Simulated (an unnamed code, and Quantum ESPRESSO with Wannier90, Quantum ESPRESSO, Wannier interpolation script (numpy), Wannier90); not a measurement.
# 2H PtTe2 monolayer: Hall conductivities by two programs

Aim: run one cell of 2H PtTe2 monolayer through two programs and see how far the Hall conductivities agree, and at what cost.

Program: unnamed code, and Quantum ESPRESSO with Wannier90. Level of theory: PBE, plane waves, spinors with spin–orbit coupling; Wannier interpolation. Results are calculated unless marked as measured.

## Step 1: Starting point

The cell holds 3 atoms: 1 Pt and 2 Te. Cell: a = 3.491 Å, b = 3.491 Å, c = 16.550 Å, α = 90.0°, β = 90.0°, γ = 120.0°. own sheet built from covalent radii, 13 A of vacuum; start for a relaxation. Vacuum lies along c.

 

## Step 2: Coarse relaxation

The built sheet is only a guess, so atoms and in-plane cell are relaxed first, cheaply: no spin–orbit coupling and a coarse mesh. The height of the cell is held.

Contents of input.yaml:

```yaml
crystal:
  lattice:
    - [3.49076, 0.0, 0.0]
    - [-1.74538, 3.023087, 0.0]
    - [0.0, 0.0, 16.55]
  atoms:
    - { symbol: Pt, position: [0.0, 0.0, 0.5] }
    - { symbol: Te, position: [0.33333333, 0.66666667, 0.60721453] }
    - { symbol: Te, position: [0.33333333, 0.66666667, 0.39278547] }
kpoints:
  mp_grid: { grid: [6, 6, 1] }
scf:
  occupations: { method: fermi_dirac, width: 0.05 }
  max_iter: 100
  lower_state_search: "off"
hamiltonian:
  xc: pbe
  pseudopotentials: { kind: paw, paw: { folder: soft_1 } }
relax:
  adjacent_minimum: "off"
  f_tol: 0.05
  max_steps: 40
  cell: { fix: [c, alpha, beta] }
```

On the command line:

```sh
dft run input.yaml --threads 4 --pin off --max-ram 10240MiB --backend cpu --events-out ev --progress --plain --runs-dir out
```

Numbers of over 12 decimals in the logs are rounded to 6 here.

Log:

```text
Engine: dft, aarch64-unknown-linux-gnu
Pseudopotentials: kind: paw
Pseudopotential: Pt, paw, valence charge 18, recommended cutoff 420 eV (normal), soft_1/Pt.paw
Pseudopotential: Te, paw, valence charge 16, recommended cutoff 420 eV (normal), soft_1/Te.paw
Functional definition: PBE
  parameter kappa = 0.804
  parameter beta = 0.066725
  exchange = pbe_x(kappa = kappa, mu = beta*pi^2/3)
[...]
F+E_penalty+E_count = -26485.01800750 eV   max|allowed force component| = 2.881e-3 eV/Å   (the final SCF, on the basis selected at the relaxed cell)
  cell:  # Å, volume = 214.4976 Å³
    - [3.868538, 4.1941802694093105e-17, 0]
    - [-1.934269, 3.350252, 0]
    - [0, 0, 16.55]
  atoms:
    - { symbol: Pt, position: [3.7007434429898756e-17, 3.289549685743082e-17, 0.5] }
    - { symbol: Te, position: [0.333333, 0.666667, 0.595069] }
    - { symbol: Te, position: [0.333333, 0.666667, 0.404931] }
[key lines of the parts left out:]
SCF converged after 7 iterations
Free energy (F): -26485.018007 eV
Fermi energy:    1.971681 eV
P = ⅓ Tr σ = 0.0175 GPa (0.175 kbar)
```

Elapsed: 8.2 s, on 4 threads of Arm Neoverse V1, shared host; peak memory 0.48 GiB.

Step by step:

| step | energy less that of the first step (eV) | largest force component (eV/Å) | pressure (GPa) | volume (Å³) |
| --- | --- | --- | --- | --- |
| 1 | 0.0000 | 0.4581 | 3.60 | 174.65 |
| 2 | -0.2333 | 0.9240 | -0.80 | 192.50 |
| 3 | -0.4616 | 0.1831 | -0.19 | 210.81 |
| 4 | -0.4662 | 0.0640 | 0.08 | 214.19 |
| 5 | -0.4667 | 0.0018 | 0.00 | 213.55 |
| 6* | -0.4740 | 0.0037 | 0.05 | 213.55 |
| 7 | -0.4743 | 0.0029 | 0.02 | 214.50 |
| 8* | -0.4743 | 0.0029 | 0.02 | 214.50 |

Relaxation steps marked * repeat the geometry before them on a plane-wave basis chosen anew for their cell, so energy and pressure can jump there.

Forces are held to the 12 operations that the run works with; a distortion that breaks them can't arise in this run.

| cell as run | before | after | change |
| --- | --- | --- | --- |
| a (Å) | 3.491 | 3.869 | +10.8 % |
| b (Å) | 3.491 | 3.869 | +10.8 % |

The atoms that moved most (Å, along periodic axes as changes of fractional coordinates times the final cell, across vacuum about the mean position):

| atom | dx | dy | dz | length |
| --- | --- | --- | --- | --- |
| Te2 | 0.000 | 0.000 | -0.201 | 0.201 |
| Te3 | 0.000 | 0.000 | 0.201 | 0.201 |

The relaxed structure:

```xyz
3
Lattice="3.8685 0.0000 0.0000 -1.9343 3.3503 0.0000 0.0000 0.0000 16.5500" Properties=species:S:1:pos:R:3
Pt    0.0000    0.0000    8.2750
Te    0.0000    2.2335    9.8484
Te    0.0000    2.2335    6.7016
```

## Step 3: Relaxation

A finer mesh and a tighter force limit finish the relaxation; a new start also renews the basis for the changed cell.

input.yaml, the sections that differ from step 2:

```yaml
crystal:
  lattice:
    - [3.8685382672, 0.0, 0.0]
    - [-1.9342691336, 3.3502524149, 0.0]
    - [0.0, 0.0, 16.55]
  atoms:
    - { symbol: Pt, position: [0.0, 0.0, 0.5] }
    - { symbol: Te, position: [0.3333333333, 0.6666666667, 0.595069329] }
    - { symbol: Te, position: [0.3333333333, 0.6666666667, 0.404930671] }
kpoints:
  mp_grid: { grid: [7, 7, 1] }
relax:
  adjacent_minimum: "off"
  f_tol: 0.01
  max_steps: 60
  cell: { fix: [c, alpha, beta] }
# scf, hamiltonian: as in step 2
```

Log:

```text
[...]
Crystal: 3 atoms, lattice volume = 214.498 Å³
Basis set: ecut = 420 eV, 4243 PW (Γ), exchange–correlation on 54×54×240 points (8 copies of the dense FFT grid, shifted against one another)
Bands: 30, of which v1, the nominal top of the filled ones, is band 25 counted from 1 (24 counted from 0)
Symmetry: 12 space group operations
[...]
k-points: 8 of 49 (time reversal used)
[...]
0.000000       0.000000       0.001903
  P = ⅓ Tr σ = 0.0120 GPa (0.120 kbar)
--- Relaxed structure (4 steps of the walk, 4 accepted, 1 SCFs on fresh bases) ---
[...]
cell:  # Å, volume = 218.0063 Å³
    - [3.900051, 0.0, 0.0]
    - [-1.950025, 3.377543, 0.0]
    - [0.0, 0.0, 16.55]
  atoms:
    - { symbol: Pt, position: [0, -2.8783559898885975e-17, 0.5] }
    - { symbol: Te, position: [0.333333, 0.666667, 0.593486] }
    - { symbol: Te, position: [0.333333, 0.666667, 0.406514] }
[key lines of the parts left out:]
SCF converged after 7 iterations
Free energy (F): -26485.024066 eV
Fermi energy:    1.950138 eV
```

The job ended after 5.7 s (4 threads; peak memory 0.49 GiB; 20 s of CPU time).

The steps of the relaxation:

| step | energy less that of the first step (eV) | largest force component (eV/Å) | pressure (GPa) | volume (Å³) |
| --- | --- | --- | --- | --- |
| 1 | 0.0000 | 0.1083 | 0.00 | 214.50 |
| 2 | -0.0002 | 0.2234 | 0.39 | 217.87 |
| 3 | -0.0042 | 0.0080 | 0.06 | 217.44 |
| 4 | -0.0043 | 0.0009 | 0.01 | 218.01 |
| 5* | -0.0046 | 0.0008 | 0.01 | 218.01 |

Relaxation steps marked * repeat the geometry before them on a plane-wave basis chosen anew for their cell, so energy and pressure can jump there.

The run keeps the 12 symmetry operations that it works with, so distortions that break them were not tested.

| cell as run | before | after | change |
| --- | --- | --- | --- |
| a (Å) | 3.869 | 3.900 | +0.8 % |
| b (Å) | 3.869 | 3.900 | +0.8 % |

The atoms that moved most (Å, along periodic axes as changes of fractional coordinates times the final cell, across vacuum about the mean position):

| atom | dx | dy | dz | length |
| --- | --- | --- | --- | --- |
| Te3 | 0.000 | 0.000 | 0.026 | 0.026 |
| Te2 | 0.000 | 0.000 | -0.026 | 0.026 |

Final coordinates:

```xyz
3
Lattice="3.9001 0.0000 0.0000 -1.9500 3.3775 0.0000 0.0000 0.0000 16.5500" Properties=species:S:1:pos:R:3
Pt    0.0000    0.0000    8.2750
Te    0.0000    2.2517    9.8222
Te    0.0000    2.2517    6.7278
```

## Step 4: Self-consistent run, the unnamed code

A spin Hall current needs spin–orbit coupling here, so the states are spinors from the start. The run fixes the density and the energy scale for the windows of the Wannier step. A path through the zone is solved too, as a test for the model.

Contents of input.yaml:

```yaml
crystal:
  lattice:
    - [3.900050647, 0.0, 0.0]
    - [-1.9500253235, 3.3775429363, 0.0]
    - [0.0, 0.0, 16.55]
  atoms:
    - { symbol: Pt, position: [0.0, 0.0, 0.5] }
    - { symbol: Te, position: [0.3333333333, 0.6666666667, 0.5934856599] }
    - { symbol: Te, position: [0.3333333333, 0.6666666667, 0.4065143401] }
kpoints:
  mp_grid: { grid: [6, 6, 1] }
  band_path:
    path:
      - [0.0, 0.0, 0.0]
      - [0.5, 0.0, 0.0]
      - [0.3333333333, 0.3333333333, 0.0]
      - [0.0, 0.0, 0.0]
    npoints: 15
scf:
  occupations: { method: fermi_dirac, width: 0.05 }
  n_extra_bands: 8
  max_iter: 120
  lower_state_search: "off"
hamiltonian:
  xc: pbe
  pseudopotentials: { kind: paw_fr, paw: { folder: soft_1 } }
magnetization:
  noncollinear: true
  spin_orbit: true
output:
  write_bands: true
  eigenvalues: true
checkpoint:
  write: ck
```

Log:

```text
[...]
non-collinear run that drives no moment, with spin-orbit: no starting moment large enough to seed its density (crystal.atoms[].spin), no starting occupations that ask for one, no magnetisation constraint and no magnetic field, so the semilocal B_xc is pinned to zero
Crystal: 3 atoms, lattice volume = 218.006 Å³
Basis set: ecut = 420 eV, 4315 PW (Γ)
[...]
k-point 0: bands = [... 46 lower, 2.4700, 2.4700, 2.7210, 2.7210, 2.9460, 2.9460, 3.2688, 3.2688, ... 4 higher]
  k-point 1: bands = [... 46 lower, 1.5695, 1.5695, 1.8786, 1.8786, 2.2292, 2.2292, 3.0391, 3.0391, ... 4 higher]
  k-point 2: bands = [... 46 lower, 0.3909, 0.3909, 0.9646, 0.9646, 2.5652, 2.5652, 3.1778, 3.1778, ... 4 higher]
  k-point 6: bands = [... 46 lower, -0.8642, -0.8532, 0.3444, 1.0072, 1.9584, 2.0110, 3.2646, 3.4265, ... 4 higher]
[key lines of the parts left out:]
SCF converged after 8 iterations
Magnetization: |M| = 0.0000 μB,  M = (+0.0000, +0.0000, +0.0000) μB
Free energy (F): -26525.105836 eV
Fermi energy:    1.948046 eV
```

Wall time 30 s (4 threads); peak memory 1.2 GiB; 1.9 min of CPU time.

Read from the output:

| Property | Result |
| --- | --- |
| Fermi energy | 1.948 eV |

The run, held to time reversal, converged; its Fermi energy lies at 1.95 eV on this program's zero.

## Step 5: Topological invariants

The run restarts from the converged density, follows the filled states over planes of the zone, and reads parities where the symmetry of the state allows it.

input.yaml, the sections that differ from step 4:

```yaml
kpoints:
  mp_grid: { grid: [6, 6, 1] }
checkpoint:
  read: ck
output:
  topological_invariants: true
# crystal, scf, hamiltonian, magnetization: as in step 4
```

Log:

```text
[...]
Crystal: 3 atoms, lattice volume = 218.006 Å³
Basis set: ecut = 420 eV, 4315 PW (Γ)
Bands: 58, of which v1, the nominal top of the filled ones, is band 50 counted from 1 (49 counted from 0)
Symmetry: 12 space group operations + 12 with time reversal
[...]
k-points: 7 of 36 (time reversal used)
[...]
--- Topological invariants of the lowest 50 bands, as many as the electrons (of this functional, at the state reached) ---
  two sampled axes: the sheet's index is ν = 1
  bands 50 and 51 are separated throughout the plane, as estimated from the states at the SCF's k-points
  smallest direct gap kept (no minimum is searched for): 0.1018 eV, known to 1.1e-3 eV, at k = (0.1128, 0.7795, 0.0000) in reciprocal vectors
  plane       ν
  k3 = 0      1
[key lines of the parts left out:]
Converged-ψ floor refinement (derivative, response, wavefunction or occupation consumer): ⟨swp⟩=8.0  Hψ=2921  notcnv=0
SCF converged after 2 iterations
Magnetization: |M| = 0.0000 μB,  M = (+0.0000, +0.0000, +0.0000) μB
Free energy (F): -26525.105836 eV
Fermi energy:    1.948079 eV
```

Elapsed: 34 s, on 4 threads; peak memory 1.6 GiB; 2.1 min of CPU time.

Planes of the zone:

| normal | place | result |
| --- | --- | --- |
| b3 | centre | ν = 1 |

The Z₂ index is 1: the filled bands are those of a quantum spin Hall system, with protected edge states across the direct gap. But these bands overlap the next ones in energy by 0.84 eV, so the system conducts: the index belongs to the lowest 50 bands, and no quantised response follows.

## Step 6: The Wannier set

The dense sums are done on a tight-binding model made from this coarse mesh. The frozen window covers the Fermi energy, where the model has to be best; the outer window reaches high to give the trial orbitals states to project on.

Trial orbitals: Pt 6s, Pt 5d, Te 5s and Te 5p (28 spinor functions). The windows are counted from the Fermi energy of the run before: outer to 10.0 eV above it, frozen to 1.7 eV.

input.yaml: that of step 5 with these lines changed.

```diff
@@ -25,2 +25,10 @@
 output:
-  topological_invariants: true
+  wannier:
+    kmesh: [4, 4, 1]
+    projections:
+      - { species: Pt, l: s, shell: 6 }
+      - { species: Pt, l: d, shell: 5 }
+      - { species: Te, l: s, shell: 5 }
+      - { species: Te, l: p, shell: 5 }
+    seedname: w
+    disentanglement: { window: [-11.71, 11.95], frozen_window: [-11.71, 3.65] }
```

Log:

```text
[...]
Crystal: 3 atoms, lattice volume = 218.006 Å³
Basis set: ecut = 420 eV, 4315 PW (Γ)
Bands: 58, of which v1, the nominal top of the filled ones, is band 50 counted from 1 (49 counted from 0)
Symmetry: 12 space group operations + 12 with time reversal
[...]
k-points: 7 of 36 (time reversal used)
Projection manifold: j_resolved (fully-relativistic pseudo-atomic orbitals)
[...]
k-point 0: bands = [... 46 lower, 2.4700, 2.4700, 2.7210, 2.7210, 2.9460, 2.9460, 3.2688, 3.2688, ... 4 higher]
  k-point 1: bands = [... 46 lower, 1.5696, 1.5696, 1.8786, 1.8786, 2.2292, 2.2292, 3.0391, 3.0391, ... 4 higher]
  k-point 2: bands = [... 46 lower, 0.3909, 0.3909, 0.9646, 0.9646, 2.5652, 2.5652, 3.1778, 3.1778, ... 4 higher]
  k-point 6: bands = [... 46 lower, -0.8641, -0.8532, 0.3445, 1.0072, 1.9584, 2.0110, 3.2647, 3.4265, ... 4 higher]
[key lines of the parts left out:]
SCF converged after 2 iterations
Magnetization: |M| = 0.0000 μB,  M = (+0.0000, +0.0000, +0.0000) μB
Free energy (F): -26525.105836 eV
Fermi energy:    1.948079 eV
```

The job ended after 45 s (4 threads; peak memory 1.3 GiB; 2.9 min of CPU time).

The run warns that some states missed the solver's threshold; the test on the path below shows whether that reached the model.

The run wrote the overlaps, projections and energies for the next step.

## Step 7: Sums over the zone

Now the model is summed over the zone. Several meshes show the convergence; the finer ones use the symmetry of the state to skip equivalent points.

A script picks the subspace from the projections, lowers the spread by a short descent, and takes spin and orbital operators from the orthonormalised projections. Pairs of states closer than 0.02 eV are damped in the spin and orbital sums (the key broadening serves the optics alone). Meshes are rounded to multiples of the Wannier mesh, and the results are averaged over the point group, which imposes its zeros and equalities. The tops of the windows are set anew from the energies on the Wannier mesh. The cell holds 16.6 Å along the normal, vacuum included. Logs give S/cm of that cell; tables and results give the sheet's conductance, and components with a current or field along the normal have no meaning.

Contents of berry.in:

```
seed = w
model = projections
fermi_energy = 1.94805
temperature = 300
threads = 4
electrons = 22
meshes = 48 48 1  104 104 1  156 156 1
reduce_mesh = true
outer_window = -11.71 11.63
frozen_window = -11.71 3.90
subspace_iterations = 15
spread_steps = 150
start = atomic
broadening = 0.2
plane = -0.5 -0.5 -0.0  1 0 0  0 1 0
plane_points = 61
node_window = 0.2
node_mesh = 14
bands_file = bands.tsv
path = 0 0 0  0.5 -0 0  0.33333333 0.33333333 0  0 0 0
check_window = 1.5
```

On the command line:

```sh
python berry.py berry.in
```

Log:

```text
Wannier interpolation of Berry-phase quantities

 bands 82, functions 28, k-points 16 (4 4 1), neighbours 8
 states in the outer window: 48 to 53; frozen: 26 to 26
 subspace: Omega_I = 38.7139 A^2 after 15 iterations; least singular value of the projections 4.52e-01; spread descent 125 steps; share on the trial orbitals 0.9889
 total spread 46.9212 A^2
   n      centre (A)                     spread (A^2)
   1    0.0000    0.0140    8.2750     2.9419
   2    0.0000    0.0140    8.2750     2.9419
   3    0.0000    0.0009    8.2750     1.1138
   4    0.0000    0.0009    8.2750     1.1138
   5    0.0000   -0.0086    8.2750     1.1212
   6    0.0000   -0.0086    8.2750     1.1212
[...]
sums are averaged over 24 operations of the point group (12 with time reversal)
 Fermi level of the model for 22 electrons at 300 K: 2.0766 eV (+129 meV from the typed one)

 bands on the path within 1.5 eV of the Fermi level: miss against the run's own, r.m.s. 34.4 meV, largest 126 meV (621 levels)
 model ready after 3 s

 anomalous Hall conductivity at the Fermi level (S/cm)
   mesh            T = 0: yz          zx          xy    |  T: yz          zx          xy       seconds   points summed
   48   48    1          0.0         0.0         0.0  |         0.0         0.0         0.0       1.0      2304
  104  104    1          0.0         0.0         0.0  |         0.0         0.0         0.0       0.6      1120
  156  156    1          0.0         0.0         0.0  |         0.0         0.0         0.0       1.1      2352
 mesh 48 48 1: spin Hall z:xy x:yz y:zx      78.0     -14.4      57.6; orbital     766.6    -140.4     196.5; Nernst   0.000   0.000   0.000
 mesh 104 104 1: spin Hall z:xy x:yz y:zx      63.9     -13.8      64.4; orbital     769.6    -143.8     185.3; Nernst   0.000   0.000   0.000
 mesh 156 156 1: spin Hall z:xy x:yz y:zx      63.8     -14.1      64.3; orbital     769.4    -143.7     185.4; Nernst   0.000   0.000   0.000
 largest part removed by the averaging on the shifted mesh 48 48 1 (noise of model and mesh): ahc 0, shc 4, ohc 11

 at the Fermi level, T = 300 K: states below 22.000, density of states 3.015 /eV a cell
[...]
plasma energies xx yy zz (eV):    2.560    2.560    0.000
[...]
spin Hall conductivity ((hbar/e) S/cm); rows current, columns field
   x         0.0        0.0        0.0
             0.0        0.0      -14.1
             0.0      -64.3        0.0
   y         0.0        0.0       14.1
             0.0        0.0        0.0
            64.3        0.0        0.0
   z         0.0       63.8        0.0
           -63.8        0.0        0.0
             0.0        0.0        0.0
 orbital (atom-centred) Hall conductivity ((hbar/e) S/cm); rows current, columns field
   x         0.0        0.0        0.0
             0.0        0.0     -143.7
             0.0     -185.4        0.0
   y         0.0        0.0      143.7
             0.0        0.0        0.0
           185.4        0.0        0.0
   z         0.0      769.4        0.0
          -769.4        0.0        0.0
             0.0        0.0        0.0
[...]
curvature map on 61 x 61 points: largest |Omega| x y z (A^2)        0.0        0.0       81.8

 touching points of neighbouring bands within 0.2 eV: 8 found (1 s; the search isn't exhaustive)
    k (fractional)              lower band  E-EF (eV)  Chern number
  -0.1219   0.1496   0.0000       21       0.022 line or unresolved
   0.1585   0.0142   0.0000       21      -0.133 line or unresolved
  -0.1130   0.0065   0.0000       19       0.104 line or unresolved
   0.2165   0.3162   0.0000       23       0.145 line or unresolved
   0.3254   0.2092   0.0000       23       0.167 line or unresolved
  -0.2610  -0.2736   0.0000       23       0.035 line or unresolved
  -0.2766   0.2758   0.0000       23       0.175 line or unresolved
   0.2584  -0.2581   0.0000       23       0.094 line or unresolved

 done after 8 s
```

Run time: 8.1 s. Hardware: 4 threads; peak memory 0.13 GiB.

Counting electrons on the dense mesh moves the Fermi energy by +129 meV from the typed one; the mesh and smearing of the self-consistent run and the miss of the model all enter. All sums of the script use the moved value.

The model follows the run's bands within 1.5 eV of the Fermi energy to 34 meV r.m.s. and 126 meV at worst, inside the 50 and 400 meV that were set as limits.

On the meshes from coarse to fine the spin Hall component z:xy at 300 K reads 0.333, 0.273 and 0.273 (hbar/e) e²/h. The last step changes it by under 1 %.

T = 300 K, mesh [156, 156, 1]. Spin Hall conductivity, z:xy against shift of the Fermi energy, zero at the neutral filling:

| shift of the Fermi energy (eV) | spin Hall conductivity, z:xy ((hbar/e) e²/h) |
| --- | --- |
| -1.50 | 0.285 |
| -1.40 | 0.196 |
| -1.30 | 0.081 |
| -1.20 | -0.054 |
| -1.10 | -0.198 |
| -1.00 | -0.21 |
| -0.90 | -0.08 |
| -0.80 | 0.048 |
| -0.65 | 0.14 |
| -0.55 | 0.165 |
| -0.45 | 0.188 |
| -0.35 | 0.234 |
| -0.25 | 0.326 |
| -0.15 | 0.385 |
| -0.05 | 0.31 |
| 0.00 | 0.273 |
| 0.05 | 0.26 |
| 0.15 | 0.329 |
| 0.25 | 0.798 |
| 0.35 | 1.44 |
| 0.45 | 1.67 |
| 0.55 | 1.77 |
| 0.65 | 1.77 |
| 0.80 | 1.85 |
| 0.90 | 2.06 |
| 1.00 | 2.31 |
| 1.10 | 2.15 |
| 1.20 | 0.361 |
| 1.30 | -0.037 |
| 1.40 | -0.041 |
| 1.50 | -0.041 |

(Part 1 of 2 ends here.)

[Logs and program files are shortened in this print: banners, set-up blocks, solver, clock and traceback lines can be left out without a mark of their own.]

[Logs are printed without paths, hosts, clocks, repeated set-up lines and the standing remarks that a program may print on its own settings, such as how far it seeks lower states.]

[Hosts, paths, dates, database ids (printed as entryN), source tags and the programs' standing remarks are cut or masked in the printed files.]

[Where a cell is said to come from a database of computed structures, the database is the Materials Project.]

[Lattice constants of own cells that a recipe calls measured were typed without a cited source.]

[This study's Quantum ESPRESSO runs used version 7.5.]
